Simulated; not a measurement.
# Simulated STM of Au(110) with every third atom of each close-packed row removed, part 3 of 3

Wanted: filled- and empty-state images of Au(110) with every third atom of each close-packed row removed.

Plane-wave DFT, PBE, built-in PAW (the session's first sound run).

So far, work function, upper face (eV): step 2 (relaxing the slab) 5.00; step 3 (images and spectra) 4.98.

**4. The same run with other settings**

Level of this step: plane-wave DFT, PBE, built-in PAW; Tersoff-Hamann images.

A run with a changed input: it repeats the earlier run that gave the images with kpoints.mp_grid.grid from [14, 8, 1] to [4, 2, 1]; its output block differs too.

Input file input.yaml:

```yaml
crystal:
  lattice:
    - [4.08, 0.0, 0.0]
    - [0.0, 8.6549870017, 0.0]
    - [0.0, 0.0, 22.7699913345]
  atoms:
    - { symbol: Au, position: [0.0, 1.7e-09, 0.3732983415] }
    - { symbol: Au, position: [0.0, 0.3333333317, 0.3732983415] }
    - { symbol: Au, position: [0.0, 0.6666666667, 0.3732983415] }
    - { symbol: Au, position: [0.5, 0.1666666667, 0.4366491707] }
    - { symbol: Au, position: [0.5, 0.5000000017, 0.4366491707] }
    - { symbol: Au, position: [0.5, 0.8333333317, 0.4366491707] }
    - { symbol: Au, position: [0.0, -0.0017386751, 0.5028071339] }
    - { symbol: Au, position: [0.0, 0.3350720084, 0.5028071339] }
    - { symbol: Au, position: [0.0, 0.6666666667, 0.5103825296] }
    - { symbol: Au, position: [0.5, 0.1666666667, 0.5718763463] }
    - { symbol: Au, position: [0.5, 0.5053642395, 0.5746337479] }
    - { symbol: Au, position: [0.5, 0.8279690938, 0.5746337479] }
    - { symbol: Au, position: [0.0, -0.0011053409, 0.6279942131] }
    - { symbol: Au, position: [0.0, 0.3344386743, 0.6279942131] }
kpoints:
  mp_grid: { grid: [4, 2, 1] }
hamiltonian:
  xc: pbe
scf:
  occupations: { method: fermi_dirac, width: 0.05 }
  convergence: { dr2_threshold: 1.0e-09 }
  n_extra_bands: 28
efield:
  axis: 3
  dipole_correction: true
  ramp_position: 0.97
  ramp_width: 0.06
output:
  band_densities: [{ e_range: [-1.0, 0] }, { e_range: [0, 1.0] }]
  write_potential: true
  write_density: true
  volumetric_format: npy
```

On the command line:

```bash
> dft run input.yaml --threads 4 --pin off --max-ram 6144MiB --backend cpu --events-out ev --progress --plain --runs-dir out
```

Numbers of over 12 decimals in the logs are rounded to 6 here.

Output:

```text
[...]
Crystal: 14 atoms, lattice volume = 804.062 Å³
Basis set: ecut = 420 eV, 15665 PW (Γ)
Bands: 161, of which v1, the nominal top of the filled ones, is band 133 counted from 1 (132 counted from 0)
Symmetry: 4 space group operations
[...]
k-points: 6 of 8
[...]
SCF iter   1: F=—  HF=-184086.420565 eV  |F-HF|=—  |Δ(HF+E_count)|=         —  Δρ=2.73e-3  dr2=2.89e-1  ethr=1.77e-3  p=0.008 e·Å  D=1.91e-3 V/Å  ΔV_dip=-0.04 eV  dr2_dipole=1.51e-3  V_vac-E_F(+/−)=4.66/4.71 eV  ⟨swp⟩=6.7  Hψ=3900  notcnv=0  defer=52
[...]
SCF iter  10: F=-184086.422080 eV  HF=-184086.422080 eV  |F-HF|=5.82e-11  |Δ(HF+E_count)|=   2.97e-9  Δρ=1.58e-7  dr2=2.46e-10  ethr=1.00e-12  p=0.009 e·Å  D=2.06e-3 V/Å  ΔV_dip=-0.05 eV  dr2_dipole=9.56e-13  V_vac-E_F(+/−)=5.02/5.07 eV  ⟨swp⟩=17.3  Hψ=4177  notcnv=0
SCF 1 converged in 10 iterations: F = -184086.422080 eV  dr2 = 2.46e-10
[...]
SCF converged after 10 iterations
Free energy (F): -184086.422080 eV
[...]
Internal energy: -184086.400882 eV  (E = F + TS)
E sigma→0 (E₀):  -184086.411481 eV
Entropy (-TS):   -0.021198 eV (-1.514 meV/atom)
Fermi energy:    2.493146 eV
Dipole field:    D = 0.002063 V/Å  (p = 0.009169 e·Å, saw-weighted, corrected)
Work function:   Φ+ = 5.0187 eV   Φ− = 5.0657 eV
[...]
--- Band table (eV; the first three rows and the last of 6) ---
  k-point 0: bands = [... 129 lower, 0.9305, 1.0320, 1.1894, 1.3903, 2.6959, 2.7412, 3.5310, 5.3069, ... 24 higher]
  k-point 1: bands = [... 129 lower, 1.1258, 1.5391, 1.6255, 2.7451, 2.7457, 3.2761, 3.6448, 3.7730, ... 24 higher]
  k-point 2: bands = [... 129 lower, 0.9032, 1.3208, 1.5707, 1.9799, 2.3770, 3.6138, 3.6310, 4.2901, ... 24 higher]
  k-point 5: bands = [... 129 lower, 1.0248, 1.8077, 2.0498, 2.1770, 2.5555, 3.3566, 3.4201, 3.6635, ... 24 higher]
--- Band densities, each state counted as filled ---
  window                                       electrons  max residual (eV)  cut levels
  e_range: [-1, 0]                              4.750000             1.4e-6           0
  e_range: [0, 1]                               4.250000             1.7e-4           0
```

The job ended after 22 s (4 threads of Arm Neoverse V2, shared host; peak memory 2.3 GiB; 80 s of CPU time).

| quantity | this run | earlier run | difference |
| --- | --- | --- | --- |
| work function, upper face (eV) | 5.019 | 4.979 | 0.040 |
| work function, lower face (eV) | 5.066 | 5.039 | 0.026 |
| dipole along the normal (e·Å) | 0.009169 | 0.01179 | -0.0026 |
| decay constant at -1 V (Å⁻¹) | 1.267 | 1.265 | 0.0017 |
| corrugation at -1 V, setpoint from 3 Å (Å) | 1.058 | 1.040 | 0.018 |
| decay constant at +1 V (Å⁻¹) | 1.223 | 1.123 | 0.10 |

What moves beyond 0.01 in its unit (for the dipole 0.5 % and 5e-5 e·Å, for corrugations under 0.1 Å a tenth of their size): dipole along the normal (-0.00262 e·Å), decay constant at +1 V (+0.1 Å⁻¹), work function, upper face (+0.0399 eV), work function, lower face (+0.0264 eV) and corrugation at -1 V, setpoint from 3 Å (+0.0176 Å).

The change shows in the results, which are not taken further.

**5. The same run with other settings**

An input spoilt on purpose, to show how the run answers: it repeats the earlier run that gave the images with efield.ramp_width from 0.06 to 0.9, and scf.max_iter set to 75; its output block differs too.

input.yaml, as its differences from that of step 4:

```diff
@@ -21,3 +21,3 @@
 kpoints:
-  mp_grid: { grid: [4, 2, 1] }
+  mp_grid: { grid: [14, 8, 1] }
 hamiltonian:
@@ -28,2 +28,3 @@
   n_extra_bands: 28
+  max_iter: 75
 efield:
@@ -32,3 +33,3 @@
   ramp_position: 0.97
-  ramp_width: 0.06
+  ramp_width: 0.9
 output:
```

Output:

```text
scf.n_extra_bands = 28 over 133 filled bands (N_el = 266.0): the run solves 161 bands
Engine: dft, aarch64-unknown-linux-gnu
Pseudopotentials: kind: paw
Pseudopotential: Au, paw, valence charge 19, recommended cutoff 420 eV (normal), Au.paw
Functional definition: PBE
  parameter kappa = 0.804
  parameter beta = 0.066725
  exchange = pbe_x(kappa = kappa, mu = beta*pi^2/3)
  correlation = pbe_c(beta = beta)
Crystal: 14 atoms, lattice volume = 804.062 Å³
Basis set: ecut = 420 eV, 15665 PW (Γ)
Bands: 161, of which v1, the nominal top of the filled ones, is band 133 counted from 1 (132 counted from 0)
Symmetry: 4 space group operations
Space group: Pmm2 (ITA 25), of the structure as read, at distance tolerance 9.3e-5 Å
k-points: 40 of 112
Non-local potential: Au, projectors of the file, l = 0: 3, l = 1: 2, l = 2: 2, l = 3: 1
PAW form: soft (Blöchl's): semilocal exchange-correlation on the pseudo side does not see the compensation charge
PAW one-centre angular grid: Au, 590 points (default); XC on 64 Gauss nodes
Initial density: superposition of atomic densities (neutral atoms: chi_scale 0, normalization atom), corrected by the library's trained network
Initial wavefunctions: pseudopotential atomic-orbital guess
Functional: x = pbe(κ = 0.804, μ = 0.219515), c = pbe(β = 0.066725)
Error: efield: ion 0 (Au) at fractional coordinate 0.3733 along the field axis lies inside the sawtooth ramp with 2 of the planes that the density is read on at each end, [0.9575, 0.8825] — the ramp must sit in vacuum (an ion there feels the fictitious reversed slope); set or move the ramp (efield.ramp_position / ramp_width) or move the geometry
```

It took 0.53 s on 4 threads; peak memory 2.2 GiB.

The program refused the input before any cycle.

The program's message: “Error: efield: ion 0 (Au) at fractional coordinate 0.3733 along the field axis lies inside the sawtooth ramp with 2 of the planes that the density is read on at each end, [0.9575, 0.8825] — the ramp m …”

The fault put into the input: a ramp so wide that it reaches the atoms.

**6. Outcome**

| Quantity | Value |
| --- | --- |
| work function | 4.98 eV |
| filled states, sample bias -0.3 V, setpoint the mean density at 3 Å | corrugation 1.0 Å, highest over Au |
| filled states, sample bias -0.3 V, setpoint the mean density at 4.5 Å | corrugation 0.70 Å, highest over Au |
| filled states, sample bias -1 V, setpoint the mean density at 3 Å | corrugation 1.0 Å, highest over Au |
| filled states, sample bias -1 V, setpoint the mean density at 4.5 Å | corrugation 0.70 Å, highest over Au |
| filled states, sample bias -2 V, setpoint the mean density at 3 Å | corrugation 1.2 Å, highest over Au |
| filled states, sample bias -2 V, setpoint the mean density at 4.5 Å | corrugation 0.74 Å, highest 0.7 Å off the nearest upper atom (Au) |
| empty states, sample bias +0.3 V, setpoint the mean density at 3 Å | corrugation 1.1 Å, highest over Au |
| empty states, sample bias +0.3 V, setpoint the mean density at 4.5 Å | corrugation 0.92 Å, highest 1.4 Å off the nearest upper atom (Au) |
| empty states, sample bias +1 V, setpoint the mean density at 3 Å | corrugation 1.4 Å, highest over Au |
| empty states, sample bias +1 V, setpoint the mean density at 4.5 Å | corrugation 0.91 Å, highest 1.4 Å off the nearest upper atom (Au) |
| empty states, sample bias +2 V, setpoint the mean density at 3 Å | corrugation 1.3 Å, highest over Au |
| empty states, sample bias +2 V, setpoint the mean density at 4.5 Å | corrugation 0.83 Å, highest 1.4 Å off the nearest upper atom (Au) |

In words: The bright spots lie over Au or, by bias and height, over a point to the side of Au in the filled states and over Au or, by bias and height, over a site between the upper atoms in the empty states, with corrugations from 0.70 to 1.4 Å. Between 3 and 5 Å the density falls as exp(−2κz) with κ from 1.04 to 1.29 Å⁻¹, so the current drops by a factor of 8.0 to 13 per ångström. The Tersoff-Hamann model takes an s-wave tip and leaves out forces between tip and sample. The in-plane cell was held at the value typed in, not relaxed. Spin-orbit coupling is left out, which matters for the bands of elements this heavy.

[Logs are printed without paths, hosts, clocks, repeated set-up lines and the standing remarks that a program may print on its own settings, such as how far it seeks lower states.]

[Hosts, paths, dates, database ids (printed as entryN), source tags and the programs' standing remarks are cut or masked in the printed files.]
